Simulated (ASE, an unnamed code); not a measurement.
**1/2<111> screw dislocation dipole in a Li-Ta solid solution (120 atoms): close-ups with forces and charges**

The cell holds 120 atoms: 90 Li and 30 Ta. Cell: a = 33.890 Å, b = 24.504 Å, c = 2.995 Å, α = 93.5°, β = 90.0°, γ = 90.0°. It derives from Li and Ta. Bcc Li lattice (a = 3.4589 Å, the value set for the mixture), x, y, z along [11-2], [-110], [111], 4 x 5 x 1 period; two opposite 1/2<111> screw dislocations along z, half a cell apart on one glide plane, laid by the isotropic elastic field summed over images, cell tilted by half the Burgers vector; 30 of 120 Li sites given to Ta at random (lattice constant by Vegard's rule between Li and Ta); not relaxed, displaced by a Gaussian of 0.02 Å.

Method: Kohn-Sham DFT, PBE, PAW (set soft_2), plane waves (unnamed code; cutoff 420 eV, k-mesh 1×1×7, methfessel-paxton smearing of 0.15 eV), at the geometry as built.

The whole cell was solved; only parts of it are printed.

The surroundings of Ta48, which bears the longest force, nearest first, numbered as they follow in the input and with coordinates relative to it.

```tsv
atom	x	y	z	distance (Å)	Fx	Fy	Fz (eV/Å)
Ta48	0.00	0.00	0.00	0.00	2.25	-1.41	-0.10
Li75	-1.38	2.43	0.78	2.90	-0.12	0.03	0.04
Li76	1.46	2.42	-0.89	2.96	-0.05	-0.23	-0.01
Li52	-1.37	-2.45	0.96	2.97	-0.02	-0.03	-0.10
Ta48	0.00	0.00	-3.00	3.00	2.25	-1.41	-0.10
Ta48	0.00	0.00	3.00	3.00	2.25	-1.41	-0.10
Ta53	1.41	-2.47	-0.96	3.00	0.09	2.39	0.09
Ta49	2.84	-0.01	1.14	3.06	-2.27	-1.19	0.02
Li79	-2.82	-0.04	-1.18	3.06	0.13	0.04	-0.04
Li79	-2.82	-0.04	1.82	3.36	0.13	0.04	-0.04
Ta49	2.84	-0.01	-1.85	3.39	-2.27	-1.19	0.02
Li52	-1.37	-2.45	-2.04	3.47	-0.02	-0.03	-0.10
Ta53	1.41	-2.47	2.04	3.50	0.09	2.39	0.09
Li76	1.46	2.42	2.11	3.53	-0.05	-0.23	-0.01
Li75	-1.38	2.43	-2.21	3.57	-0.12	0.03	0.04
Li75	-1.38	2.43	3.78	4.70	-0.12	0.03	0.04
Li76	1.46	2.42	-3.88	4.80	-0.05	-0.23	-0.01
Li71	0.00	4.85	-0.16	4.85	-0.19	0.01	-0.06
Li52	-1.37	-2.45	3.95	4.85	-0.02	-0.03	-0.10
Ta53	1.41	-2.47	-3.95	4.87	0.09	2.39	0.09
Li45	4.21	2.44	0.36	4.88	0.04	-0.11	-0.11
Li28	4.23	-2.46	0.12	4.90	-0.19	0.07	-0.02
Li31	0.03	-4.91	0.00	4.91	-0.19	0.08	0.16
Li74	-4.23	2.46	-0.35	4.91	0.21	0.17	0.07
Li51	-4.24	-2.51	-0.08	4.93	-0.12	-0.07	0.08
Ta49	2.84	-0.01	4.14	5.02	-2.27	-1.19	0.02
Li79	-2.82	-0.04	-4.17	5.04	0.13	0.04	-0.04
```

A closer look about Ta98, picked at random: 34 atoms, nearest first, numbered in the order of the input, with positions taken from that point.

```tsv
atom	x	y	z	distance (Å)	Fx	Fy	Fz (eV/Å)
Ta98	0.00	0.00	0.00	0.00	0.01	0.21	0.00
Li75	1.44	-2.45	-0.65	2.92	-0.12	0.03	0.04
Li93	-1.44	2.46	0.69	2.93	0.12	-0.25	0.10
Ta98	0.00	0.00	-3.00	3.00	0.01	0.21	0.00
Ta98	0.00	0.00	3.00	3.00	0.01	0.21	0.00
Li97	-2.85	-0.01	-1.05	3.03	0.24	0.00	-0.09
Li74	-1.41	-2.42	1.21	3.05	0.21	0.17	0.07
Li71	2.82	-0.04	1.40	3.15	-0.19	0.01	-0.06
Li94	1.44	2.42	-1.45	3.17	-0.31	-0.10	-0.09
Li94	1.44	2.42	1.55	3.21	-0.31	-0.10	-0.09
Li71	2.82	-0.04	-1.59	3.24	-0.19	0.01	-0.06
Li74	-1.41	-2.42	-1.78	3.32	0.21	0.17	0.07
Li97	-2.85	-0.01	1.95	3.45	0.24	0.00	-0.09
Li93	-1.44	2.46	-2.31	3.67	0.12	-0.25	0.10
Li75	1.44	-2.45	2.34	3.69	-0.12	0.03	0.04
Li75	1.44	-2.45	-3.65	4.63	-0.12	0.03	0.04
Li93	-1.44	2.46	3.68	4.66	0.12	-0.25	0.10
Li99	-4.24	-2.46	0.16	4.90	-0.13	-0.01	0.07
Li112	-4.24	2.47	-0.29	4.91	-0.12	0.01	0.07
Li79	0.00	-4.93	0.39	4.94	0.13	0.04	-0.04
Li111	0.01	4.90	-0.62	4.94	0.01	0.12	0.12
Li97	-2.85	-0.01	-4.04	4.94	0.24	0.00	-0.09
Li76	4.29	-2.47	0.68	4.99	-0.05	-0.23	-0.01
Ta95	4.24	2.45	-1.20	5.04	0.36	-0.13	0.04
Li74	-1.41	-2.42	4.21	5.06	0.21	0.17	0.07
Ta95	4.24	2.45	1.79	5.22	0.36	-0.13	0.04
Li71	2.82	-0.04	4.40	5.23	-0.19	0.01	-0.06
Li94	1.44	2.42	-4.44	5.26	-0.31	-0.10	-0.09
Li94	1.44	2.42	4.54	5.35	-0.31	-0.10	-0.09
Li71	2.82	-0.04	-4.59	5.38	-0.19	0.01	-0.06
Li111	0.01	4.90	2.37	5.45	0.01	0.12	0.12
Li76	4.29	-2.47	-2.32	5.46	-0.05	-0.23	-0.01
Li74	-1.41	-2.42	-4.78	5.54	0.21	0.17	0.07
Li79	0.00	-4.93	-2.61	5.57	0.13	0.04	-0.04
```

Length of the force by element:

```tsv
element	coordination	atoms	mean length of the force (eV/Å)	spread	least	most
Li	all	90	0.183	0.0834	0.0258	0.356
Ta	all	30	1.39	0.715	0.122	2.65
```

The cell is under 6 Å thick along one periodic direction, so every atom has periodic images of itself close by, which move with it.

Run time: 5.2 min on 4 threads of Intel Xeon Platinum 8488C (Sapphire Rapids), shared host (unnamed code, SCF and DOS, PBE, Li3Ta, 120 atoms, k-mesh 1×1×7, cutoff 420 eV).

[Logs are printed without paths, hosts, clocks, repeated set-up lines and the standing remarks that a program may print on its own settings, such as how far it seeks lower states.]

[Hosts, paths, dates, database ids (printed as entryN), source tags and the programs' standing remarks are cut or masked in the printed files.]
